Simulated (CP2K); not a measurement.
# NEXAFS of pyrimidine from linear-response TDDFT

Where do the core excitations of pyrimidine lie (C K edge), and which settings decide that?

Calculated with CP2K 2026.2; linear-response TDDFT with core-valence separation, all-electron GAPW.

Most raw output is cut from this account.

**1. The structure**

Bond lengths: C1–C2 1.376 Å, C2–N3 1.346 Å, N3–C4 1.342 Å, C4–N5 1.342 Å, C1–C6 1.376 Å, N5–C6 1.346 Å, C1–H7 1.081 Å, C2–H8 1.086 Å, C4–H9 1.084 Å, C6–H10 1.086 Å. Angles: C1–C2–N3 123.5°, C1–C2–H8 121.2°, N3–C2–H8 115.3°, C2–C1–C6 115.6°, C2–C1–H7 122.2°, C6–C1–H7 122.2°, C2–N3–C4 115.6°, N3–C4–N5 126.1°, N3–C4–H9 117.0°, N5–C4–H9 117.0°, C4–N5–C6 115.6°, C1–C6–N5 123.5°, C1–C6–H10 121.2°, N5–C6–H10 115.3°.

**2. Geometry**

The start structure is a rough guess, built from the bonding pattern.

Contents of run.inp:

```
&GLOBAL
  PROJECT mol
  RUN_TYPE GEO_OPT
  PRINT_LEVEL LOW
  PREFERRED_DIAG_LIBRARY SCALAPACK
&END GLOBAL
&MOTION
  &GEO_OPT
    OPTIMIZER BFGS
    MAX_ITER 60
    MAX_FORCE 6.0E-4
    MAX_DR 6.0E-3
    RMS_DR 3.0E-3
  &END GEO_OPT
&END MOTION
&FORCE_EVAL
  &DFT
    BASIS_SET_FILE_NAME BASIS_MOLOPT_UZH
    POTENTIAL_FILE_NAME POTENTIAL_UZH
    CHARGE 0
    &MGRID
      CUTOFF 320
      REL_CUTOFF 40
    &END MGRID
    &SCF
      EPS_SCF 1.0E-6
      MAX_SCF 60
    &END SCF
    &XC
      &XC_FUNCTIONAL PBE
      &END XC_FUNCTIONAL
    &END XC
  &END DFT
  &SUBSYS
    &CELL
      ABC 12 12 12
      PERIODIC XYZ
    &END CELL
    &TOPOLOGY
      &CENTER_COORDINATES
      &END CENTER_COORDINATES
    &END TOPOLOGY
    &COORD
      C    -1.147100    0.071900    0.000900
      C    -0.488400   -1.136100   -0.005500
      N     0.852700   -1.252100   -0.006800
      C     1.535100   -0.096200   -0.001200
      N     1.002300    1.135900    0.005300
      C    -0.342700    1.188200    0.006200
      H    -2.225500    0.139500    0.001800
      H    -1.035400   -2.074300   -0.010000
      H     2.617300   -0.164000   -0.002100
      H    -0.768300    2.187400    0.011500
    &END COORD
    &KIND C
      BASIS_SET TZV2P-MOLOPT-PBE-GTH-q4
      POTENTIAL GTH-PBE-q4
    &END KIND
    &KIND N
      BASIS_SET TZV2P-MOLOPT-PBE-GTH-q5
      POTENTIAL GTH-PBE-q5
    &END KIND
    &KIND H
      BASIS_SET TZV2P-MOLOPT-PBE-GTH-q1
      POTENTIAL GTH-PBE-q1
    &END KIND
  &END SUBSYS
&END FORCE_EVAL
```

Run with:

```
> OMP_NUM_THREADS=4 cp2k.psmp -i run.inp -o run.out
```

Wall time 2 min (4 threads of Arm Neoverse V2, shared host); peak memory 1.1 GiB.

The optimisation converged. Bond lengths (Å): C1–C2 1.395, C1–C6 1.395, C2–N3 1.344, N3–C4 1.344, C4–N5 1.344, N5–C6 1.345, C–H 1.089 to 1.093.

**3. C K edge, PBEh(45%), aug-cc-pVDZ**

One atom of each bonding pattern is excited: C1 (bonded to 2 C and H), C2 (bonded to C, N and H), counted 2 times and C4 (bonded to 2 N and H).

Contents of run.inp:

```
&GLOBAL
  PROJECT mol
  RUN_TYPE ENERGY
  PRINT_LEVEL LOW
  PREFERRED_DIAG_LIBRARY SCALAPACK
&END GLOBAL
&FORCE_EVAL
  &DFT
    BASIS_SET_FILE_NAME EMSL_BASIS_SETS
    POTENTIAL_FILE_NAME POTENTIAL
    AUTO_BASIS RI_XAS MEDIUM
    CHARGE 0
    &MGRID
      CUTOFF 300
      REL_CUTOFF 50
      NGRIDS 5
    &END MGRID
    &QS
      METHOD GAPW
    &END QS
    &POISSON
      PERIODIC NONE
      PSOLVER WAVELET
    &END POISSON
    &SCF
      SCF_GUESS ATOMIC
      EPS_SCF 1.0E-07
      MAX_SCF 60
    &END SCF
    &XC
      &XC_FUNCTIONAL
        &HYB_GGA_XC_PBEH
          _BETA 0.45
        &END HYB_GGA_XC_PBEH
      &END XC_FUNCTIONAL
      &HF
        FRACTION 0.45
        &MEMORY
          MAX_MEMORY 6000
        &END MEMORY
      &END HF
    &END XC
    &XAS_TDP
      &DONOR_STATES
        DEFINE_EXCITED BY_INDEX
        ATOM_LIST 1 2 4
        STATE_TYPES 1s 1s 1s
        N_SEARCH 6
        LOCALIZE
      &END DONOR_STATES
      TAMM_DANCOFF T
      N_EXCITED 30
      GRID C 150 200
      &KERNEL
        RI_REGION 3
        &XC_FUNCTIONAL
          &HYB_GGA_XC_PBEH
            _BETA 0.45
          &END HYB_GGA_XC_PBEH
        &END XC_FUNCTIONAL
        &EXACT_EXCHANGE
          FRACTION 0.45
        &END EXACT_EXCHANGE
      &END KERNEL
    &END XAS_TDP
    &LOCALIZE
    &END LOCALIZE
  &END DFT
  &SUBSYS
    &CELL
      ABC 13 13 13
      PERIODIC NONE
    &END CELL
    &TOPOLOGY
      &CENTER_COORDINATES
      &END CENTER_COORDINATES
    &END TOPOLOGY
    &COORD
      C    -1.139485    0.081126    0.000788
      C    -0.494744   -1.155341   -0.039806
      N     0.844312   -1.267182   -0.042642
      C     1.523458   -0.108316   -0.001551
      N     1.016705    1.135180    0.043354
      C    -0.325568    1.213509    0.041990
      H    -2.225747    0.158982    0.000015
      H    -1.059858   -2.090239   -0.072004
      H     2.613680   -0.186573   -0.005260
      H    -0.752753    2.218854    0.075116
    &END COORD
    &KIND C
      BASIS_SET aug-cc-pVDZ
      POTENTIAL ALL
    &END KIND
    &KIND N
      BASIS_SET aug-cc-pVDZ
      POTENTIAL ALL
    &END KIND
    &KIND H
      BASIS_SET aug-cc-pVDZ
      POTENTIAL ALL
    &END KIND
  &END SUBSYS
&END FORCE_EVAL
```

Wall time 40 s (4 threads); peak memory 2 GiB; 1.9 min of CPU time.

174 basis functions. The leading line of an atom is its first one with 35 % of the strongest within 2.5 eV of its lowest line over the strength cut. The first lines with a strength over 0.0015, states within 0.01 eV together:

```
                              atom  energy (eV)  states  strength, one atom
          C1 (bonded to 2 C and H)       281.46       1              0.0498
                                         284.45       1              0.0124
                                         285.85       1              0.0040
                                         286.09       1              0.0058
                                         287.26       1              0.0066
                                         287.92       1              0.0086
                                         288.30       1              0.0023
C2 (bonded to C, N and H), 2 alike       281.50       1              0.0589
                                         285.61       1              0.0121
                                         286.71       1              0.0033
                                         287.27       1              0.0021
                                         287.45       1              0.0028
                                         288.17       1              0.0070
                                         288.41       1              0.0076
          C4 (bonded to 2 N and H)       281.99       1              0.0618
                                         286.28       1              0.0118
                                         286.98       1              0.0040
                                         287.68       1              0.0021
                                         288.17       1              0.0020
                                         288.83       1              0.0025
                                         288.88       1              0.0078
```

On this uncorrected scale the thresholds (GW2X ionisation energy less its shift, from the run below) lie at C1 286.7, C2 287.7 and C4 288.1 eV; lines above them are discretised continuum.

Broadened with Gaussians of full width 0.5 eV, alike atoms added (oscillator strength per eV; rows of zeros left out):

```
E (eV)    sum     C1     C2     C4
280.75  0.001  0.000  0.000  0.000
281.00  0.022  0.009  0.013  0.000
281.25  0.165  0.057  0.108  0.000
281.50  0.321  0.092  0.220  0.009
281.75  0.214  0.037  0.114  0.063
282.00  0.134  0.004  0.015  0.115
282.25  0.054  0.000  0.000  0.053
282.50  0.006  0.000  0.000  0.006
283.75  0.001  0.000  0.001  0.000
284.00  0.004  0.002  0.002  0.000
284.25  0.016  0.015  0.002  0.000
284.50  0.023  0.023  0.000  0.000
284.75  0.009  0.009  0.000  0.000
285.00  0.002  0.001  0.001  0.000
285.25  0.011  0.000  0.011  0.000
285.50  0.042  0.002  0.040  0.000
285.75  0.048  0.010  0.037  0.001
286.00  0.034  0.016  0.009  0.009
286.25  0.035  0.012  0.002  0.022
286.50  0.028  0.006  0.008  0.013
286.75  0.024  0.004  0.014  0.006
287.00  0.026  0.007  0.011  0.008
287.25  0.034  0.013  0.017  0.005
287.50  0.033  0.009  0.019  0.005
287.75  0.032  0.014  0.013  0.006
288.00  0.048  0.017  0.026  0.004
288.25  0.060  0.009  0.047  0.004
288.50  0.049  0.004  0.037  0.008
288.75  0.053  0.005  0.018  0.030
289.00  0.068  0.009  0.021  0.038
289.25  0.055  0.019  0.020  0.016
289.50  0.058  0.027  0.023  0.009
289.75  0.057  0.019  0.029  0.009
290.00  0.041  0.013  0.024  0.004
290.25  0.029  0.004  0.023  0.002
290.50  0.036  0.001  0.033  0.002
290.75  0.043  0.001  0.036  0.007
291.00  0.069  0.001  0.047  0.021
291.25  0.065  0.001  0.037  0.026
291.50  0.049  0.002  0.019  0.028
```

**4. GW2X correction, C K edge**

Changed: GW2X switched on. The orbitals of the earlier run with this functional and basis are copied in, so most of the SCF is skipped.

run.inp, as its differences from that of step 3:

```diff
@@ -25,3 +25,3 @@
     &SCF
-      SCF_GUESS ATOMIC
+      SCF_GUESS RESTART
       EPS_SCF 1.0E-07
@@ -64,2 +64,4 @@
       &END KERNEL
+      &GW2X
+      &END GW2X
     &END XAS_TDP
```

Run time: 17 s. Hardware: 4 threads; peak memory 2 GiB.

The closing ENERGY line (-262.710 Ha) differs from the SCF total energy (-264.064 Ha); it is printed after the GW2X step and isn't used here.

Against PBEh(45%) in aug-cc-pVDZ, the leading lines move by +5.82 eV (C1, to 287.28), +5.90 eV (C2, to 287.40) and +5.73 eV (C4, to 287.72).

```
atom  GW2X shift (eV)  core ionisation energy (eV)  leading line (eV)  term value (eV)
  C1             5.82                       292.53             287.28             5.25
  C2             5.90                       293.61             287.40             6.21
  C4             5.74                       293.80             287.72             6.08
```

**5. Another functional, C K edge**

Changed: functional from PBEh(45%) to PBE0.

run.inp, as its differences from that of step 3:

```diff
@@ -32,3 +32,2 @@
         &HYB_GGA_XC_PBEH
-          _BETA 0.45
         &END HYB_GGA_XC_PBEH
@@ -36,3 +35,3 @@
       &HF
-        FRACTION 0.45
+        FRACTION 0.25
         &MEMORY
@@ -57,3 +56,2 @@
           &HYB_GGA_XC_PBEH
-            _BETA 0.45
           &END HYB_GGA_XC_PBEH
@@ -61,3 +59,3 @@
         &EXACT_EXCHANGE
-          FRACTION 0.45
+          FRACTION 0.25
         &END EXACT_EXCHANGE
```

Elapsed: 40 s, on 4 threads; peak memory 2 GiB.

Against PBEh(45%) in aug-cc-pVDZ, the leading lines move by -5.68 eV (C1, to 275.78), -5.43 eV (C2, to 276.07) and -5.33 eV (C4, to 276.66); the strength of C1's goes from 0.0498 to 0.0369. The next line of C1 over the strength cut lies 2.22 eV higher, against 2.99.

**6. Another basis, C K edge**

Changed: basis from aug-cc-pVDZ to pc-1.

run.inp, as its differences from that of step 3:

```diff
@@ -90,3 +90,3 @@
     &KIND C
-      BASIS_SET aug-cc-pVDZ
+      BASIS_SET pc-1
       POTENTIAL ALL
@@ -94,3 +94,3 @@
     &KIND N
-      BASIS_SET aug-cc-pVDZ
+      BASIS_SET pc-1
       POTENTIAL ALL
@@ -98,3 +98,3 @@
     &KIND H
-      BASIS_SET aug-cc-pVDZ
+      BASIS_SET pc-1
       POTENTIAL ALL
```

Elapsed: 27 s, on 4 threads; peak memory 1.4 GiB; 61 s of CPU time.

Against PBEh(45%) in aug-cc-pVDZ, the leading lines move by -0.37 eV (C1, to 281.09), -0.33 eV (C2, to 281.17) and -0.30 eV (C4, to 281.69); the strength of C1's goes from 0.0498 to 0.0528. The next line of C1 over the strength cut lies 3.71 eV higher, against 2.99.

```
                              atom  energy (eV)  states  strength, one atom
          C1 (bonded to 2 C and H)       281.09       1              0.0528
                                         284.80       1              0.0223
                                         287.13       1              0.0021
                                         287.29       1              0.0118
C2 (bonded to C, N and H), 2 alike       281.17       1              0.0630
                                         286.05       1              0.0234
                                         287.93       1              0.0024
                                         288.39       1              0.0075
          C4 (bonded to 2 N and H)       281.69       1              0.0657
                                         286.96       1              0.0273
                                         288.24       1              0.0028
                                         288.73       1              0.0062
```

**7. The C K edge level by level**

```
           level  exact exchange (%)  C1 (eV)  C2 (eV)  C4 (eV)
            PBE0                  25   275.78   276.07   276.66
       PBEh(45%)                  45   281.46   281.50   281.99
PBEh(45%) + GW2X                  45   287.28   287.40   287.72
```

Leading lines.

**8. What came out**

```yaml
c_1s_ionisation_energy_pbeh_45_gw2x: C1 292.53, C2 293.61 and C4 293.80 eV
c_k_edge_leading_lines_pbeh_45_gw2x: C1 287.28 eV, C2 287.40 eV and C4 287.72 eV
```

**Reading.** At the C K edge the leading line of C1 moves from 275.8 eV (PBE0) to 281.5 eV (PBEh(45%)); with GW2X it lies at 287.3 eV (PBEh(45%)). At PBEh(45%) + GW2X the leading lines run from C1 (bonded to 2 C and H) to C4 (bonded to 2 N and H) over 0.44 eV. Lines are vertical, at one geometry, with no vibrational structure. GW2X ionisation energies and lines can be off by 1 to 2 eV either way, and a good line position may hide errors that cancel. These values hold no scalar relativity, about 0.1 eV for C 1s. Rydberg lines, and the discretised continuum above threshold, depend on the basis and the box.

[Logs are printed without paths, hosts, clocks, repeated set-up lines and the standing remarks that a program may print on its own settings, such as how far it seeks lower states.]

[Hosts, paths, dates, database ids (printed as entryN), source tags and the programs' standing remarks are cut or masked in the printed files.]
